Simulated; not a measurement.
## Generalised stacking fault on (110) of a LiCl-LiBr solid solution (56 atoms) in motion

How do the atoms of generalised stacking fault on (110) of a LiCl-LiBr solid solution (56 atoms) move, and what local order do they keep?

Calculated with an electronic-structure code; Kohn-Sham DFT, PBE, PAW (set soft_2), plane waves.

## (1) Starting point

The cell holds 56 atoms: 28 Li, 10 Br and 18 Cl. Cell: a = 7.448 Å, b = 5.266 Å, c = 26.274 Å, α = 90.0°, β = 88.6°, γ = 90.0°. It derives from LiCl and LiBr. Rock-salt LiCl lattice (a = 5.2663 Å, the value set for the mixture), cell with z along [110], 2 x 1 x 7 periods; the third cell vector is tilted by 0.167 of 1/2[1-10] and lengthened by 0.2 Å, so the cell holds one fault; displaced by a Gaussian of 0.01 Å; 10 of 28 Cl sites given to Br at random (lattice constant by Vegard's rule between LiCl and LiBr).

Limits known from the start: The cell is under 6 Å thick along one periodic direction, so every atom has periodic images of itself close by, which move with it. The host structure and its lattice constant were typed by rule, without a check against the phase diagram.

## (2) Single point at the start

The forces at the start show how far the geometry lies from a minimum of this functional.

Input file input.yaml:

```yaml
crystal:
  lattice:
    - [7.44767, 0.0, 0.0]
    - [0.0, 5.2663, 0.0]
    - [0.62061, 0.0, 26.26686]
  atoms:
    - { symbol: Li, position: [0.91913, 0.00218, 0.992] }
    - { symbol: Br, position: [0.74396, 0.0014, 0.07085] }
    - { symbol: Li, position: [0.98858, 0.99891, 0.14148] }
    - { symbol: Cl, position: [0.73115, 0.00223, 0.21221] }
    - { symbol: Li, position: [0.97731, 0.00101, 0.28303] }
    - { symbol: Cl, position: [0.71965, 0.00063, 0.35393] }
    - { symbol: Li, position: [0.96319, 0.00064, 0.42515] }
    - { symbol: Cl, position: [0.70866, 0.00185, 0.49638] }
    - { symbol: Li, position: [0.95476, 0.00041, 0.56668] }
    - { symbol: Cl, position: [0.69796, 0.00094, 0.63754] }
    - { symbol: Li, position: [0.94229, 0.00077, 0.70841] }
    - { symbol: Cl, position: [0.68522, 0.99799, 0.77951] }
    - { symbol: Li, position: [0.92848, 0.9998, 0.85007] }
    - { symbol: Cl, position: [0.67311, 0.00101, 0.92026] }
    - { symbol: Li, position: [0.41905, 0.00418, 0.99257] }
    - { symbol: Br, position: [0.24501, 0.00428, 0.07067] }
    - { symbol: Li, position: [0.48706, 0.00107, 0.14098] }
    - { symbol: Cl, position: [0.23064, 0.00244, 0.2126] }
    - { symbol: Li, position: [0.4756, 0.00086, 0.28323] }
    - { symbol: Br, position: [0.21936, 0.99656, 0.35332] }
    - { symbol: Li, position: [0.46327, 0.00205, 0.42486] }
    - { symbol: Cl, position: [0.21028, 0.99816, 0.49573] }
    - { symbol: Li, position: [0.45313, 0.00032, 0.5666] }
    - { symbol: Cl, position: [0.19905, 0.00087, 0.63782] }
    - { symbol: Li, position: [0.44225, 0.99943, 0.70851] }
    - { symbol: Cl, position: [0.1851, 0.99911, 0.77891] }
    - { symbol: Li, position: [0.42498, 0.99848, 0.84995] }
    - { symbol: Cl, position: [0.173, 0.99613, 0.92143] }
    - { symbol: Li, position: [0.24698, 0.5052, 0.07052] }
    - { symbol: Cl, position: [0.99108, 0.4995, 0.14101] }
    - { symbol: Li, position: [0.23274, 0.5011, 0.2122] }
    - { symbol: Cl, position: [0.97645, 0.50118, 0.28328] }
    - { symbol: Li, position: [0.21919, 0.49792, 0.35374] }
    - { symbol: Br, position: [0.96186, 0.49807, 0.42484] }
    - { symbol: Li, position: [0.21056, 0.49838, 0.49532] }
    - { symbol: Cl, position: [0.95245, 0.49676, 0.56652] }
    - { symbol: Li, position: [0.20016, 0.49957, 0.63784] }
    - { symbol: Cl, position: [0.93956, 0.50368, 0.70815] }
    - { symbol: Li, position: [0.18515, 0.50033, 0.77933] }
    - { symbol: Cl, position: [0.9301, 0.49983, 0.85063] }
    - { symbol: Li, position: [0.17163, 0.50126, 0.92124] }
    - { symbol: Cl, position: [0.91889, 0.50093, 0.99157] }
    - { symbol: Li, position: [0.74525, 0.50282, 0.07082] }
    - { symbol: Br, position: [0.4874, 0.50002, 0.14193] }
    - { symbol: Li, position: [0.73225, 0.49862, 0.21185] }
    - { symbol: Br, position: [0.47661, 0.50284, 0.28276] }
    - { symbol: Li, position: [0.72169, 0.49897, 0.3542] }
    - { symbol: Br, position: [0.46273, 0.50279, 0.42484] }
    - { symbol: Li, position: [0.7094, 0.49823, 0.49621] }
    - { symbol: Cl, position: [0.45154, 0.49874, 0.56729] }
    - { symbol: Li, position: [0.69686, 0.49871, 0.6377] }
    - { symbol: Br, position: [0.44079, 0.49958, 0.70849] }
    - { symbol: Li, position: [0.68492, 0.50001, 0.77954] }
    - { symbol: Br, position: [0.4269, 0.50152, 0.85002] }
    - { symbol: Li, position: [0.67217, 0.49745, 0.92088] }
    - { symbol: Br, position: [0.41647, 0.50399, 0.99235] }
kpoints:
  mp_grid: { grid: [1, 2, 1] }
hamiltonian:
  xc: pbe
scf:
  occupations: { method: fermi_dirac, width: 0.05 }
output:
  forces: true
```

Run with:

```sh
dft run input.yaml --threads 4 --pin off --max-ram 8192MiB --backend cpu --events-out ev --progress --plain --runs-dir out
```

Numbers of over 12 decimals in the logs are rounded to 6 here.

Log:

```text
Engine: dft, aarch64-unknown-linux-gnu
Pseudopotentials: kind: paw
Pseudopotential: Li, paw, valence charge 3, recommended cutoff 420 eV (normal), Li.paw
Pseudopotential: Br, paw, valence charge 7, recommended cutoff 420 eV (normal), Br.paw
Pseudopotential: Cl, paw, valence charge 7, recommended cutoff 420 eV (normal), Cl.paw
Functional definition: PBE
  parameter kappa = 0.804
  parameter beta = 0.066725
  exchange = pbe_x(kappa = kappa, mu = beta*pi^2/3)
  correlation = pbe_c(beta = beta)
Crystal: 56 atoms, lattice volume = 1030.230 Å³
Basis set: ecut = 420 eV, 20159 PW (Γ), exchange–correlation on 100×72×360 points (8 copies of the dense FFT grid, shifted against one another)
Bands: 196, of which v1, the nominal top of the filled ones, is band 140 counted from 1 (139 counted from 0)
Symmetry: 1 space group operations
Space group: P1 (ITA 1), of the structure as read, at distance tolerance 1.0e-4 Å
k-points: 2
Non-local potential: Li, projectors of the file, l = 0: 3, l = 1: 2, l = 2: 1
Non-local potential: Br, projectors of the file, l = 0: 2, l = 1: 2, l = 2: 2
Non-local potential: Cl, projectors of the file, l = 0: 2, l = 1: 2, l = 2: 2
PAW form: soft (Blöchl's): semilocal exchange-correlation on the pseudo side does not see the compensation charge
PAW one-centre angular grid: Li, 110 points (default); XC on 64 Gauss nodes
PAW one-centre angular grid: Br, 110 points (default); XC on 64 Gauss nodes
PAW one-centre angular grid: Cl, 110 points (default); XC on 64 Gauss nodes
Initial density: superposition of atomic densities (neutral atoms: chi_scale 0, normalization atom), corrected by the library's trained network
Initial wavefunctions: pseudopotential atomic-orbital guess
Functional: x = pbe(κ = 0.804, μ = 0.219515), c = pbe(β = 0.066725)
SCF iter   1: F=—  HF=-53086.824144 eV  |F-HF|=—  |Δ(HF+E_count)|=         —  Δρ=2.26e-3  dr2=5.41e-2  ethr=1.77e-3  ⟨swp⟩=10.0  Hψ=2103  notcnv=0  defer=63
preconditioner: auto → Resta (q_TF=auto, 2.196 Å⁻¹)  ε∞=3.0  [insulator: Δε(μ)=5.410 eV  Ē_g=12.352 eV  σ=0.050 eV  W_gap=1.00  n_scr=182 (ndim 8)  ℏωp=17.3 eV  f_vac=0.000  D(μ)=0.00/eV (n_scr^D=0)  ε∞_Penn≈3.0]
SCF iter   2: F=—  HF=-53086.819688 eV  |F-HF|=—  |Δ(HF+E_count)|=   4.46e-3  Δρ=1.15e-3  dr2=1.25e-2  ethr=1.93e-5  ⟨swp⟩=2.0  Hψ=607  notcnv=0  defer=71
SCF iter   3: F=—  HF=-53086.823226 eV  |F-HF|=—  |Δ(HF+E_count)|=   3.54e-3  Δρ=2.61e-4  dr2=9.63e-4  ethr=4.47e-6  ⟨swp⟩=2.5  Hψ=510  notcnv=0  defer=4
automatic band count: iteration 3 solves 162 bands in place of 196: the levels show a gap, and the empty bands left out lie too high to hold charge; the band table lists the bands solved (type scf.n_extra_bands for more)
SCF iter   4: F=—  HF=-53086.823955 eV  |F-HF|=—  |Δ(HF+E_count)|=   7.29e-4  Δρ=4.26e-5  dr2=2.43e-5  ethr=3.44e-7  ⟨swp⟩=2.0  Hψ=461  notcnv=0  defer=4
SCF iter   5: F=—  HF=-53086.823614 eV  |F-HF|=—  |Δ(HF+E_count)|=   3.41e-4  Δρ=1.14e-5  dr2=1.45e-6  ethr=8.69e-9  ⟨swp⟩=2.0  Hψ=588  notcnv=0  defer=15
SCF iter   6: F=—  HF=-53086.823615 eV  |F-HF|=—  |Δ(HF+E_count)|=   8.58e-7  Δρ=3.60e-6  dr2=1.38e-7  ethr=5.17e-10  ⟨swp⟩=2.0  Hψ=498  notcnv=0  defer=28
SCF iter   7: F=-53086.823615 eV  HF=-53086.823615 eV  |F-HF|=2.68e-9  |Δ(HF+E_count)|=   1.55e-7  Δρ=7.47e-7  dr2=8.29e-9  ethr=3.57e-11  ⟨swp⟩=4.0  Hψ=1060  notcnv=0
SCF 1 converged in 7 iterations: F = -53086.823615 eV  dr2 = 8.29e-9
  greatest PAW one-centre occupation: 1.000 electrons in one spin orbital (limit 2), on the Li atom at site 28 (counted from 0), in its partial waves of l = 0
SCF converged after 7 iterations
Free energy (F): -53086.823615 eV
Harris-Foulkes:  -53086.823615 eV  (|F-HF|=2.68e-9)
Internal energy: -53086.823615 eV  (E = F + TS)
E sigma→0 (E₀):  -53086.823615 eV
Fermi energy:    4.812814 eV
--- Per-component energies (eV) ---
  E_band       = -2884.591543
  E_kinetic    = 4876.381010
  E_local      = -9147.602717  (includes V_loc(G=0)·N_el)
  E_nonlocal   = 287.880949
  E_hartree    = 2585.154549
  E_xc         = -4899.799129
  E_vxc        = -3652.873432  (∫ρ·V_xc dr)
  E_paw        = -34923.718627  (= ΣΔE_a)
  E_vpaw       = -418.685852  (= ΣTr[D̂ρ^β])
  E_aug_tail   = 0.002035  (compensation charges beyond the density's cutoff)
  E_ewald      = -11865.121685
  E_smearing   = -0.000000  (= −TS)
  E_closure    = -0.000000  (closes the sum)
  Σ components = -53086.823615   (vs F -53086.823615, Δ=0.00e0)
--- Forces (eV/Å), atoms counted from 1 ---
  atom   1  Li     0.15750053    -0.00312040    -0.47290253
  atom   2  Br    -0.24137395    -0.00881417     0.12763091
  atom   3  Li    -0.01000908     0.00815459     0.19035300
  atom   4  Cl     0.08978524    -0.01351702     0.02190506
  atom   5  Li    -0.14434272    -0.00042594    -0.13894888
  atom   6  Cl     0.02867229     0.01220344    -0.00176891
  atom   7  Li    -0.11886864    -0.01814161     0.10958618
  atom   8  Cl    -0.00444767    -0.02295230     0.03045448
  atom   9  Li    -0.01391237     0.00060947     0.01426476
  atom  10  Cl     0.03046200    -0.01204145    -0.02108734
  atom  11  Li    -0.01263607    -0.00562981    -0.01171465
  atom  12  Cl     0.06606368     0.02915865    -0.00045635
  atom  13  Li    -0.00848080    -0.00195169     0.00526131
  atom  14  Cl     0.05132533     0.01481175     0.10459001
[...]
atom  55  Li     0.26697626     0.00742294     0.05188321
  atom  56  Br     0.43788325    -0.02546522    -0.32019176
  max |Σ_I F_I| component: 1.61e-4 eV/Å
```

The job ended after 7.5 s (4 threads of Arm Neoverse V2, shared host; peak memory 2.2 GiB; 28 s of CPU time).

Reading the cycles: dr2 is the Hartree energy of the density residual (eV), the measure of convergence; HF is the Harris–Foulkes estimate of the energy, which meets the free energy F at convergence.

The run gave:

- free energy: -53086.8236 eV
- free energy per atom: -947.9790 eV/atom
- SCF cycles: 7
- r.m.s. force component: 0.122 eV/Å
- longest force: 0.5431 eV/Å
- Fermi energy: 4.813 eV

The r.m.s. force component of 0.12 eV/Å sets the starting point.

Neighbours are counted within 2.98 Å (Li-Cl), 2.98 Å (Li-Br).

Length of the force by element and coordination:

```
element  coordination  atoms  mean length of the force (eV/Å)  spread   least   most
     Br           all     10                            0.184   0.186  0.0238  0.543
     Br             5      3                            0.447   0.123   0.273  0.543
     Br             6      7                           0.0715  0.0274  0.0238  0.109
     Cl           all     18                           0.0717  0.0346  0.0312  0.170
     Cl             5      1                            0.170       0   0.170  0.170
     Cl             6     17                           0.0659  0.0259  0.0312  0.117
     Li           all     28                            0.204   0.138  0.0102  0.534
     Li             5      4                            0.428   0.155   0.160  0.534
     Li             6     24                            0.167   0.092  0.0102  0.272
```

## (3) Dynamics started at 300 K

A Langevin thermostat couples each atom to a heat bath, at the price of damped dynamics. The time step is 1.0 fs.

Edit input.yaml of step 2 so:

```diff
@@ -15 +15,8 @@
   forces: true
+md:
+  timestep: 1.0
+  n_steps: 86
+  ensemble: nvt_langevin
+  temperature: 300
+  initial_velocities: maxwell_boltzmann
+  seed: 6102
```

Log:

```text
Warning: md: disabling space-group detection — thermal motion breaks the input geometry's symmetry, so no spatial operation reduces the k-mesh or symmetrises the density; time reversal is kept, so that k and −k are solved as one point where they differ and the mesh holds both, and exact exchange and, on two spinor components, a DFT+U term hold to it where the run has them: [...]
[...]
Crystal: 56 atoms, lattice volume = 1030.230 Å³
Basis set: ecut = 420 eV, 20159 PW (Γ), exchange–correlation on 100×72×360 points (8 copies of the dense FFT grid, shifted against one another)
Bands: 196, of which v1, the nominal top of the filled ones, is band 140 counted from 1 (139 counted from 0)
Symmetry: 1 space group operations
k-points: 2
[...]
SCF iter   1: F=—  HF=-53086.824144 eV  |F-HF|=—  |Δ(HF+E_count)|=         —  Δρ=2.26e-3  dr2=5.41e-2  ethr=1.77e-3  ⟨swp⟩=10.0  Hψ=2103  notcnv=0  defer=63
[...]
SCF iter   7: F=-53086.823615 eV  HF=-53086.823615 eV  |F-HF|=2.84e-9  |Δ(HF+E_count)|=   1.57e-7  Δρ=7.53e-7  dr2=8.52e-9  ethr=2.00e-11  ⟨swp⟩=4.0  Hψ=1156  notcnv=0
SCF 1 converged in 7 iterations: F = -53086.823615 eV  dr2 = 8.52e-9
[...]
md step     0: t =     0.00 fs  T =   294.6 K  F+E_penalty+E_count = -53086.82361471 eV  E_kin = 2.132790 eV  (7 SCF iters)
[... from here on, the SCF cycles and remarks between the steps are left out ...]
md step     1: t =     1.00 fs  T =   305.0 K  F+E_penalty+E_count = -53086.83687035 eV  E_kin = 2.207711 eV  (6 SCF iters)
md step     2: t =     2.00 fs  T =   305.2 K  F+E_penalty+E_count = -53086.84656401 eV  E_kin = 2.209458 eV  (6 SCF iters)
md step     3: t =     3.00 fs  T =   312.7 K  F+E_penalty+E_count = -53086.85305481 eV  E_kin = 2.263315 eV  (6 SCF iters)
md step     4: t =     4.00 fs  T =   319.9 K  F+E_penalty+E_count = -53086.85523154 eV  E_kin = 2.315720 eV  (6 SCF iters)
md step     5: t =     5.00 fs  T =   319.2 K  F+E_penalty+E_count = -53086.85293558 eV  E_kin = 2.310580 eV  (4 SCF iters)
md step     6: t =     6.00 fs  T =   321.5 K  F+E_penalty+E_count = -53086.84651123 eV  E_kin = 2.327087 eV  (4 SCF iters)
md step     7: t =     7.00 fs  T =   322.6 K  F+E_penalty+E_count = -53086.83504032 eV  E_kin = 2.335520 eV  (4 SCF iters)
md step     8: t =     8.00 fs  T =   317.1 K  F+E_penalty+E_count = -53086.81868176 eV  E_kin = 2.295190 eV  (4 SCF iters)
md step     9: t =     9.00 fs  T =   325.1 K  F+E_penalty+E_count = -53086.79832468 eV  E_kin = 2.353044 eV  (4 SCF iters)
md step    10: t =    10.00 fs  T =   319.2 K  F+E_penalty+E_count = -53086.77335097 eV  E_kin = 2.310226 eV  (6 SCF iters)
md step    11: t =    11.00 fs  T =   306.7 K  F+E_penalty+E_count = -53086.74367718 eV  E_kin = 2.220427 eV  (4 SCF iters)
md step    12: t =    12.00 fs  T =   299.6 K  F+E_penalty+E_count = -53086.71039859 eV  E_kin = 2.168911 eV  (4 SCF iters)
md step    13: t =    13.00 fs  T =   297.1 K  F+E_penalty+E_count = -53086.67343203 eV  E_kin = 2.150279 eV  (4 SCF iters)
md step    14: t =    14.00 fs  T =   284.4 K  F+E_penalty+E_count = -53086.63245883 eV  E_kin = 2.058551 eV  (4 SCF iters)
md step    15: t =    15.00 fs  T =   281.7 K  F+E_penalty+E_count = -53086.58789501 eV  E_kin = 2.038759 eV  (4 SCF iters)
md step    16: t =    16.00 fs  T =   280.4 K  F+E_penalty+E_count = -53086.53932084 eV  E_kin = 2.029501 eV  (4 SCF iters)
md step    17: t =    17.00 fs  T =   260.2 K  F+E_penalty+E_count = -53086.48669307 eV  E_kin = 1.883823 eV  (4 SCF iters)
md step    18: t =    18.00 fs  T =   250.3 K  F+E_penalty+E_count = -53086.43148164 eV  E_kin = 1.811772 eV  (4 SCF iters)
md step    19: t =    19.00 fs  T =   258.0 K  F+E_penalty+E_count = -53086.37458238 eV  E_kin = 1.867674 eV  (4 SCF iters)
md step    20: t =    20.00 fs  T =   251.6 K  F+E_penalty+E_count = -53086.31482652 eV  E_kin = 1.821460 eV  (6 SCF iters)
md step    21: t =    21.00 fs  T =   238.7 K  F+E_penalty+E_count = -53086.25266604 eV  E_kin = 1.727865 eV  (4 SCF iters)
md step    22: t =    22.00 fs  T =   232.0 K  F+E_penalty+E_count = -53086.18920074 eV  E_kin = 1.679349 eV  (4 SCF iters)
md step    23: t =    23.00 fs  T =   228.0 K  F+E_penalty+E_count = -53086.12448158 eV  E_kin = 1.650296 eV  (4 SCF iters)
[...]
md step    79: t =    79.00 fs  T =   248.7 K  F+E_penalty+E_count = -53085.38403031 eV  E_kin = 1.799902 eV  (4 SCF iters)
md step    80: t =    80.00 fs  T =   247.7 K  F+E_penalty+E_count = -53085.37498552 eV  E_kin = 1.792701 eV  (6 SCF iters)
md step    81: t =    81.00 fs  T =   250.0 K  F+E_penalty+E_count = -53085.36789533 eV  E_kin = 1.809436 eV  (4 SCF iters)
md step    82: t =    82.00 fs  T =   246.0 K  F+E_penalty+E_count = -53085.36281757 eV  E_kin = 1.781047 eV  (4 SCF iters)
md step    83: t =    83.00 fs  T =   244.8 K  F+E_penalty+E_count = -53085.35936899 eV  E_kin = 1.772223 eV  (4 SCF iters)
md step    84: t =    84.00 fs  T =   248.4 K  F+E_penalty+E_count = -53085.35672211 eV  E_kin = 1.798198 eV  (4 SCF iters)
md step    85: t =    85.00 fs  T =   255.3 K  F+E_penalty+E_count = -53085.35348944 eV  E_kin = 1.848137 eV  (4 SCF iters)
md step    86: t =    86.00 fs  T =   257.2 K  F+E_penalty+E_count = -53085.35042206 eV  E_kin = 1.861743 eV  (6 SCF iters)
SCF converged after 6 iterations
Free energy (F): -53085.350422 eV
[...]
Internal energy: -53085.350422 eV  (E = F + TS)
E sigma→0 (E₀):  -53085.350422 eV
Fermi energy:    4.784665 eV
[...]
--- Forces (eV/Å), atoms counted from 1 ---
  atom   1  Li     0.03706330     0.02696941    -0.31372760
  atom   2  Br    -0.13892278    -0.02984896    -0.45275432
  atom   3  Li     0.14169501    -0.11564612     0.42008619
  atom   4  Cl     0.23384875    -0.00584353     0.13218271
  atom   5  Li     0.02463630     0.04341028    -0.12209321
  atom   6  Cl     0.32023422    -0.13646797    -0.18480570
  atom   7  Li     0.07305746     0.01014467     0.09914545
  atom   8  Cl     0.06138781     0.04410857     0.07415463
  atom   9  Li     0.00441770     0.03939214    -0.19254052
  atom  10  Cl     0.03326659    -0.04537057    -0.11452100
  atom  11  Li     0.39447002     0.08205688    -0.32538150
  atom  12  Cl    -0.40580843    -0.02003694    -0.11117183
  atom  13  Li     0.18757405     0.34355112     0.38870407
  atom  14  Cl     0.47862095    -0.36000993     0.34016336
[...]
atom  55  Li    -0.03916169     0.20656371    -0.33756212
  atom  56  Br    -0.21097486     0.50643808     0.49693677
  max |Σ_I F_I| component: 1.23e-4 eV/Å
--- MD trajectory: 86 steps, t = 0.0 → 86.0 fs ---
  final state: T = 257.2 K   F+E_penalty+E_count = -53085.35042206 eV   E_kin = 1.861743 eV
```

Wall time 6.8 min (4 threads); peak memory 2.4 GiB.

The program notes that it switched symmetry off.

Rows from the run:

```
time (fs)  T (K)  potential (meV/atom)
      0.0    295                   0.0
      6.0    321                  -0.4
     11.0    307                   1.4
     17.0    260                   6.0
     23.0    228                  12.5
     29.0    168                  18.2
     34.0    171                  20.5
     40.0    178                  21.3
     46.0    185                  20.7
     52.0    205                  20.6
     57.0    203                  21.5
     63.0    190                  23.0
     69.0    212                  24.1
     75.0    228                  25.1
     80.0    248                  25.9
     86.0    257                  26.3
```

Mean square displacement from the first frame to the last: Li 0.095 Å², Br 0.038 Å², Cl 0.037 Å².

The mean square displacement by time lag:

```
time lag (fs)  Br (Å²)  Cl (Å²)  Li (Å²)
          1.0   9.0e-6   1.5e-5   7.9e-5
          2.0   3.6e-5   6.0e-5   3.1e-4
          4.0   1.4e-4   2.4e-4  0.00123
          6.0   3.1e-4   5.2e-4  0.00271
          8.0   5.5e-4   9.0e-4  0.00472
          9.0   6.9e-4  0.00113  0.00591
         11.0  0.00101  0.00166  0.00860
         13.0  0.00138  0.00227   0.0117
         15.0  0.00181  0.00296   0.0151
         16.0  0.00205  0.00333   0.0169
         18.0  0.00255  0.00412   0.0207
         20.0  0.00310  0.00497   0.0247
         22.0  0.00369  0.00587   0.0288
         23.0  0.00400  0.00634   0.0309
         25.0  0.00466  0.00730   0.0350
         27.0  0.00535  0.00830   0.0392
         29.0  0.00609  0.00933   0.0433
         30.0  0.00647  0.00985   0.0453
         32.0  0.00726   0.0109   0.0492
         34.0  0.00808   0.0120   0.0531
         36.0  0.00893   0.0131   0.0567
         37.0  0.00937   0.0136   0.0585
         39.0   0.0103   0.0147   0.0619
         41.0   0.0112   0.0158   0.0650
         43.0   0.0122   0.0169   0.0679
```

Over the second half of 86 fs the temperature averages 215 K, rising from about 194 to 247 K (means over the first and last quarter of that half). From first frame to last Li has the largest mean square displacement, 0.095 Å² at the end; the farthest move is 0.58 Å. The mean temperature of 215 K lies well off the 300 K of the input, so the thermostat hasn't yet brought the run to equilibrium. The run spans 0.09 ps, too short for its means to be equilibrium values.

[end of part 1 of 2]

[Logs are printed without paths, hosts, clocks, repeated set-up lines and the standing remarks that a program may print on its own settings, such as how far it seeks lower states.]

[Hosts, paths, dates, database ids (printed as entryN), source tags and the programs' standing remarks are cut or masked in the printed files.]
